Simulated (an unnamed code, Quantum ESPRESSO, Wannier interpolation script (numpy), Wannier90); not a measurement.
# Berry curvature and Hall response of free-standing square V monolayer, spacing 2.841 A, part 3 of 3

Wanted: a Wannier model of free-standing square V monolayer, spacing 2.841 A with spin–orbit coupling, checked against the run, and its Hall response.

Quantum ESPRESSO and Wannier90; PBEsol, plane waves, spinors with spin–orbit coupling; Wannier interpolation.

So far. Step 2 (Self-consistent run): The run ends ferromagnetic, in the typed pattern.

**9. Sums over the zone**

Level of this step: Wannier interpolation of PBEsol plane-wave DFT on spinors with spin-orbit coupling, PseudoDojo norm-conserving fully relativistic potentials; rigid bands, intrinsic parts; majority spin along the axis (Wannier interpolation script (numpy)).

Now the model is summed over the zone. Several meshes show the convergence; the finer ones use the symmetry of the state to skip equivalent points.

A script takes Wannier90's subspace and gauge as they are, with no iterations of its own, and reads the exact spin matrices. Pairs of states closer than 0.02 eV are damped in the spin and orbital sums (the key broadening serves the optics alone). Meshes are rounded to multiples of the Wannier mesh, and the results are averaged over the point group, which imposes its zeros and equalities. The cell holds 14.0 Å along the normal, vacuum included. Logs give S/cm of that cell; tables and results give the sheet's conductance, and components with a current or field along the normal have no meaning. The axis is that of the majority spin, which the programs print as a positive magnetization.

berry.in reads:

```
seed = w
model = wannier90
reduce_mesh = true
fermi_energy = -1.48144
temperature = 300
threads = 2
electrons = 5
moments = 0.000 -0.000 2.633
meshes = 60 60 1  125 125 1  185 185 1
outer_window = -6.18 24.99
frozen_window = -6.18 1.52
broadening = 0.05
plane = -0.5 -0.5 -0.0  1 0 0  0 1 0
plane_points = 61
node_window = 0.2
node_mesh = 14
```

The run is started by

```bash
python berry.py berry.in
```

Log:

```text
Wannier interpolation of Berry-phase quantities

 bands 81, functions 18, k-points 25 (5 5 1), neighbours 6
 states in the outer window: 72 to 80; frozen: 10 to 13
 subspace: Omega_I = 18.5649 A^2 [...]; least singular value of the projections 1.90e-01; [...]; share on the trial orbitals 0.9746
 total spread 30.2515 A^2
   n      centre (A)                     spread (A^2)
   1    0.0000    0.0000    7.0000     2.3355
   2    0.0000    0.0000    7.0000     2.3922
   3    0.0000    0.0000    7.0000     3.3788
   4    0.0000    0.0000    7.0000     2.8545
   5    0.0000    0.0000    7.0000     2.5950
   6    0.0000    0.0000    7.0000     2.7120
[...]
sums are averaged over 16 operations of the point group (8 with time reversal)
 Fermi level of the model for 5 electrons at 300 K: -1.5324 eV (-51 meV from the typed one)
 model ready after 1 s

 anomalous Hall conductivity at the Fermi level (S/cm)
   mesh            T = 0: yz          zx          xy    |  T: yz          zx          xy       seconds   points summed
   60   60    1          0.0         0.0       -15.1  |         0.0         0.0       -21.2       0.9      3600
  125  125    1          0.0         0.0       -18.7  |         0.0         0.0       -21.3       0.6      2275
  185  185    1          0.0         0.0       -18.1  |         0.0         0.0       -21.0       1.2      4750
 mesh 60 60 1: spin Hall z:xy x:yz y:zx      -4.5       0.0       7.6; orbital     772.5     -68.2     -11.2; Nernst   0.000   0.000   0.082
 mesh 125 125 1: spin Hall z:xy x:yz y:zx      -4.5       0.0       7.5; orbital     772.4     -68.2     -11.8; Nernst   0.000   0.000   0.103
 mesh 185 185 1: spin Hall z:xy x:yz y:zx      -4.3       0.0       7.3; orbital     772.6     -68.2     -11.5; Nernst   0.000   0.000   0.097
 largest part removed by the averaging on the shifted mesh 60 60 1 (noise of model and mesh): ahc 0, shc 2, ohc 1

 at the Fermi level, T = 300 K: states below 5.000, density of states 1.972 /eV a cell
 anomalous Nernst conductivity yz zx xy (A/(m K)):     0.000     0.000     0.097
 plasma energies xx yy zz (eV):    2.768    2.768    0.000
 spin moment of the model (muB):    0.000    0.000    3.323
 orbital moment about the atoms (muB):   0.0000   0.0000  -0.0440
 spin Hall conductivity ((hbar/e) S/cm); rows current, columns field
   x         0.0        0.0        0.0
             0.0        0.0        0.0
             0.0       -7.3        0.0
   y         0.0        0.0        0.0
             0.0        0.0        0.0
             7.3        0.0        0.0
   z         0.0       -4.3        0.0
             4.3        0.0        0.0
             0.0        0.0        0.0
 orbital (atom-centred) Hall conductivity ((hbar/e) S/cm); rows current, columns field
   x         0.0        0.0        0.0
             0.0        0.0      -68.2
             0.0       11.5        0.0
   y         0.0        0.0       68.2
             0.0        0.0        0.0
           -11.5        0.0        0.0
   z         0.0      772.6        0.0
          -772.6        0.0        0.0
             0.0        0.0        0.0
[...]
curvature map on 61 x 61 points: largest |Omega| x y z (A^2)        0.0        0.0       28.1

 touching points of neighbouring bands within 0.2 eV: 8 found (0 s; the search isn't exhaustive)
    k (fractional)              lower band  E-EF (eV)  Chern number
   0.2222   0.4511   0.0000        4      -0.156 line or unresolved
   0.4511   0.2222   0.0000        4      -0.156 line or unresolved
   0.2261  -0.4117   0.0000        4      -0.189 line or unresolved
  -0.4117   0.2261   0.0000        4      -0.189 line or unresolved
  -0.4817  -0.2207   0.0000        4      -0.143 line or unresolved
  -0.2207  -0.4817   0.0000        4      -0.143 line or unresolved
  -0.2580  -0.4932   0.0000        5      -0.079 line or unresolved
  -0.4932  -0.2580   0.0000        5      -0.079 line or unresolved

 done after 4 s
```

Wall time 4.4 s (2 threads of Arm Neoverse V2, shared host); peak memory 0.13 GiB.

Counting electrons on the dense mesh moves the Fermi energy by -51 meV from the typed one; the mesh and smearing of the self-consistent run and the miss of the model all enter. All sums of the script use the moved value.

The model follows the run's bands within 1.5 eV of the Fermi energy to 33 meV r.m.s. and 247 meV at worst, inside the 50 and 400 meV that were set as limits.

On the meshes from coarse to fine the Hall conductance at 300 K reads -0.076, -0.077 and -0.076 e²/h. The value is small, and the last step changes it by about 0.001.

On the meshes from coarse to fine the spin Hall component z:xy at 300 K reads -0.016, -0.016 and -0.016 (hbar/e) e²/h. The value is small, and the last step changes it by about 7.2e-4.

T = 300 K, mesh [185, 185, 1]. Table of anomalous Hall conductivity, xy by shift of the Fermi energy, zero at the neutral filling:

| shift of the Fermi energy (eV) | anomalous Hall conductivity, xy (e²/h) |
| --- | --- |
| -1.50 | 0.064 |
| -1.40 | 0.093 |
| -1.35 | 0.119 |
| -1.25 | 0.251 |
| -1.20 | 0.535 |
| -1.10 | 0.824 |
| -1.00 | 0.335 |
| -0.95 | 0.519 |
| -0.85 | 0.328 |
| -0.75 | 0.123 |
| -0.70 | 0.092 |
| -0.60 | 0.074 |
| -0.55 | 0.105 |
| -0.45 | 0.153 |
| -0.35 | 0.208 |
| -0.30 | 0.279 |
| -0.20 | 0.124 |
| -0.10 | -0.023 |
| -0.05 | -0.053 |
| 0.00 | -0.076 |
| 0.05 | -0.1 |
| 0.10 | -0.133 |
| 0.20 | -0.382 |
| 0.30 | -1.30 |
| 0.35 | -0.737 |
| 0.45 | -0.65 |
| 0.55 | -0.57 |
| 0.60 | -0.438 |
| 0.70 | -0.73 |
| 0.75 | -0.856 |
| 0.85 | -0.274 |
| 0.95 | -0.149 |
| 1.00 | -0.128 |
| 1.10 | -0.104 |
| 1.20 | -0.09 |
| 1.25 | -0.086 |
| 1.35 | -0.082 |
| 1.40 | -0.078 |
| 1.50 | -0.284 |

Bands and moments of 0 K. The anomalous Nernst conductivity, xy by T:

| T (K) | anomalous Nernst conductivity, xy (nA/K) |
| --- | --- |
| 50 | 0.046 |
| 100 | 0.052 |
| 150 | 0.066 |
| 200 | 0.084 |
| 300 | 0.136 |
| 400 | 0.225 |
| 500 | 0.363 |

T = 300 K, mesh [185, 185, 1]. The spin Hall conductivity, z:xy by shift of the Fermi energy, zero at the neutral filling:

| shift of the Fermi energy (eV) | spin Hall conductivity, z:xy ((hbar/e) e²/h) |
| --- | --- |
| -1.50 | -0.032 |
| -1.40 | -0.047 |
| -1.30 | -0.086 |
| -1.20 | -0.28 |
| -1.10 | -0.389 |
| -1.00 | -0.162 |
| -0.90 | -0.245 |
| -0.80 | -0.093 |
| -0.65 | -0.041 |
| -0.55 | -0.046 |
| -0.45 | -0.065 |
| -0.35 | -0.103 |
| -0.25 | -0.097 |
| -0.15 | -0.04 |
| -0.05 | -0.019 |
| 0.00 | -0.016 |
| 0.05 | -0.013 |
| 0.15 | 0.007 |
| 0.25 | 0.191 |
| 0.35 | 0.12 |
| 0.45 | 0.149 |
| 0.55 | 0.192 |
| 0.65 | 0.004 |
| 0.80 | -0.132 |
| 0.90 | -0.014 |
| 1.00 | 0.003 |
| 1.10 | 0.006 |
| 1.20 | 0.004 |
| 1.30 | -0.006 |
| 1.40 | -0.033 |
| 1.50 | -0.107 |

The orbital current is built from atom-centred L of all projected shells; its size, and at times its sign, hang on that choice and on the model.

T = 300 K, mesh [185, 185, 1]. The orbital Hall conductivity, z:xy by shift of the Fermi energy, zero at the neutral filling:

| shift of the Fermi energy (eV) | orbital Hall conductivity, z:xy ((hbar/e) e²/h) |
| --- | --- |
| -1.50 | 1.00 |
| -1.40 | 1.09 |
| -1.30 | 1.19 |
| -1.20 | 1.31 |
| -1.10 | 1.44 |
| -1.00 | 1.75 |
| -0.90 | 2.37 |
| -0.80 | 2.28 |
| -0.65 | 2.30 |
| -0.55 | 2.43 |
| -0.45 | 2.64 |
| -0.35 | 2.85 |
| -0.25 | 2.98 |
| -0.15 | 2.67 |
| -0.05 | 2.69 |
| 0.00 | 2.79 |
| 0.05 | 2.92 |
| 0.15 | 3.17 |
| 0.25 | 3.08 |
| 0.35 | 2.21 |
| 0.45 | 1.80 |
| 0.55 | 1.62 |
| 0.65 | 1.67 |
| 0.80 | 1.66 |
| 0.90 | 1.6 |
| 1.00 | 1.56 |
| 1.10 | 1.55 |
| 1.20 | 1.62 |
| 1.30 | 1.97 |
| 1.40 | 2.44 |
| 1.50 | 2.76 |

Sign(Ω) log10(1 + |Ω|/Å²), Ω along z of the filled states over k along [1.0, 0.0, 0.0] and k along [0.0, 1.0, 0.0].

Ten even steps from '_' (-0.13) to '@' (0.37), each cell a mean:
```
::::::::::::::::::::::::::--....--::::::::::::::::::::::::::
::::::::::::::------::::--++====++--::::------::::::::::::::
::::::::::..------@@++====**%%%%**====++@@------..::::::::::
::::::..__--==--------------------------------==--__..::::::
::::::::====--::::::::::::::----::::::::::::::--====::::::::
::----------::::::::::::::::::::::::::::::::::::----------::
::::==++--::::::::::::::::::::::::::::::::::::::::--++==::::
::::--%%--::::::::::::::::::::::::::::::::::::::::--%%--::::
::::--==--::::::::::::::::::::::::::::::::::::::::--==--::::
----++++----::::::::::::::..____..::::::::::::::----++++----
....@@##==--::::::::::::..__::::__..::::::::::::--==##@@....
....@@##==--::::::::::::..__::::__..::::::::::::--==##@@....
----++++----::::::::::::::..____..::::::::::::::----++++----
::::--==--::::::::::::::::::::::::::::::::::::::::--==--::::
::::--%%--::::::::::::::::::::::::::::::::::::::::--%%--::::
::::==++--::::::::::::::::::::::::::::::::::::::::--++==::::
::----------::::::::::::::::::::::::::::::::::::----------::
::::::::====--::::::::::::::----::::::::::::::--====::::::::
::::::..__--==--------------------------------==--__..::::::
::::::::::..------@@++====**%%%%**====++@@------..::::::::::
::::::::::::::------::::--++====++--::::------::::::::::::::
::::::::::::::::::::::::::--....--::::::::::::::::::::::::::
```
Columns: k along [1.0, 0.0, 0.0] from -0.5 to 0.5; rows upwards: k along [0.0, 1.0, 0.0] from -0.5 to 0.5.

**10. Spin Hall conductivity by postw90**

postw90 gives one component by its own formula, as a check of size and sign.

w.win reads:

```
(the same file with)
berry = true
berry_task = shc
shc_method = qiao
berry_kmesh = 55 55 1
shc_alpha = 1
shc_beta = 2
shc_gamma = 3
kubo_adpt_smr = false
kubo_smr_fixed_en_width = 0.1
fermi_energy_min = -2.4814
fermi_energy_max = -0.4814
fermi_energy_step = 0.1
```

The run is started by

```bash
OMP_NUM_THREADS=1 mpirun -n 2 postw90.x w > shc.out
```

Log:

```text
[excerpt: banners, tables of k-points and intermediate centres left out]
                                    SYSTEM
                                    ------
                              Lattice Vectors (Ang)
                    a_1     2.841000   0.000000   0.000000
                    a_2     0.000000   2.841000   0.000000
                    a_3     0.000000   0.000000  14.000000
                   Unit Cell Volume:     112.99793  (Ang^3)
                        Reciprocal-Space Vectors (Ang^-1)
                    b_1     2.211610   0.000000   0.000000
                    b_2     0.000000   2.211610   0.000000
                    b_3     0.000000   0.000000   0.448799
 *----------------------------------------------------------------------------*
 |   Site       Fractional Coordinate          Cartesian Coordinate (Ang)     |
 +----------------------------------------------------------------------------+
 | v    1   0.00000   0.00000   0.50000   |    0.00000   0.00000   7.00000    |
 *----------------------------------------------------------------------------*
 *-------------------------------- POSTW90 -----------------------------------*
 |  Number of Wannier Functions               :                18             |
 |  Number of electrons per state             :                 1             |
 |  Scissor shift applied to conduction bands :             0.000             |
 |  Number of valence bands                   :       not defined             |
 |  Fermi energy     :      21 steps from   -2.481 to   -0.481 eV             |
 |  Output verbosity (1=low, 5=high)          :                 1             |
 |  Timing Level (1=low, 5=high)              :                 1             |
 |  Optimisation (0=memory, 3=speed)          :                 3             |
[... cut ...]
 | Completeness relation is fully satisfied [Eq. (B1), PRB 56, 12847 (1997)]  |
 +----------------------------------------------------------------------------+
 |                  b_k Vectors (Ang^-1) and Weights (Ang^2)                  |
 |                  ----------------------------------------                  |
 |            No.         b_k(x)      b_k(y)      b_k(z)        w_b           |
 |            ---        --------------------------------     --------        |
 +----------------------------------------------------------------------------+
 |                           b_k Directions (Ang^-1)                          |
 |                           -----------------------                          |
 |            No.           x           y           z                         |
 |            ---        --------------------------------                     |
 +----------------------------------------------------------------------------+
 Reading restart information from file w.chk :
 written on   at 22:24:29 ... done
 Reading overlaps from w.mmn in get_AA_R
 Computed and read Wannier centres different. This can happen for guiding_centres=T
 Reading spin matrices from w.spn in get_SS_R : Created
 Reading spin matrices from w.spn in get_SHC_R : Created
 Reading overlaps from w.mmn in get_SHC_R
 Properties calculated in module  b e r r y
   * Spin Hall Conductivity
     Qiao's SHC (Phys.Rev.B 98.214402)
     Fermi energy scan
 Calculation started
 Interpolation grid: 55 55 1
 Using fixed smearing
       fixed smearing width    0.100 eV
 Output data files related to Spin Hall conductivity:
   * w-shc-fermiscan.dat
 All done: postw90 exiting
```

Hardware: 2 MPI ranks.

T = 0 K, mesh [55, 55, 1]. Spin Hall conductivity, z:xy against shift of the Fermi energy, zero at the Fermi energy typed for the model:

| shift of the Fermi energy (eV) | spin Hall conductivity, z:xy ((hbar/e) e²/h) |
| --- | --- |
| -1.000 | -0.131 |
| -0.900 | -0.092 |
| -0.800 | -0.05 |
| -0.700 | -0.035 |
| -0.600 | -0.03 |
| -0.500 | -0.036 |
| -0.400 | -0.065 |
| -0.300 | -0.042 |
| -0.200 | -0.016 |
| -0.100 | -0.006 |
| 0.000 | 0.001 |
| 0.100 | 0.027 |
| 0.200 | 0.042 |
| 0.300 | 0.043 |
| 0.400 | 0.117 |
| 0.500 | 0.111 |
| 0.600 | 0.005 |
| 0.700 | -0.078 |
| 0.800 | -0.012 |
| 0.900 | -0.006 |
| 1.000 | 0.003 |

The scan is centred on the Fermi energy typed for the model. At zero temperature and on this coarse mesh it is a rough check: at zero shift it gives 0.001 against -0.016 from the script's dense sum, whose Fermi energy is moved by -51 meV.

**11. Results**

| Quantity | Value |
| --- | --- |
| state | ferromagnetic |
| anomalous Hall conductivity at 300 K, σ_xy | -0.076 e²/h |
| anomalous Nernst conductivity at 300 K, α_xy | 0.136 nA/K |
| spin Hall conductivity z:xy (spin:current,field) at 300 K | -0.016 (hbar/e) e²/h |
| Wannier functions | 18, miss along the path 33 meV r.m.s. near the Fermi energy |

What this shows: At 300 K the intrinsic Hall conductivity of the sheet is -0.076 e²/h. The spin Hall conductivity z:xy is -0.016 (hbar/e) e²/h. A shift of the Fermi energy by ±0.1 eV moves the largest component between -0.133 and -0.023 e²/h, so doping, disorder or another functional can change it much. The curvature on the map reaches about 28 Å². In the results only the spin Hall component with the spin along the moments is given; where spin–orbit splittings are small, it also hangs on the damping of close pairs (0.02 eV here). Only the intrinsic part is computed; wherever there are carriers, scattering adds side-jump and skew parts of either sign. The typed magnetic state was kept; it was not shown to be the lowest, and a real sample may order otherwise. The atoms were not relaxed.

[Logs and program files are shortened in this print: banners, set-up blocks, solver, clock and traceback lines can be left out without a mark of their own.]

[Logs are printed without paths, hosts, clocks, repeated set-up lines and the standing remarks that a program may print on its own settings, such as how far it seeks lower states.]

[Hosts, paths, dates, database ids (printed as entryN), source tags and the programs' standing remarks are cut or masked in the printed files.]

[Where a cell is said to come from a database of computed structures, the database is the Materials Project.]

[Lattice constants of own cells that a recipe calls measured were typed without a cited source.]

[This study's Quantum ESPRESSO runs used version 7.5.]
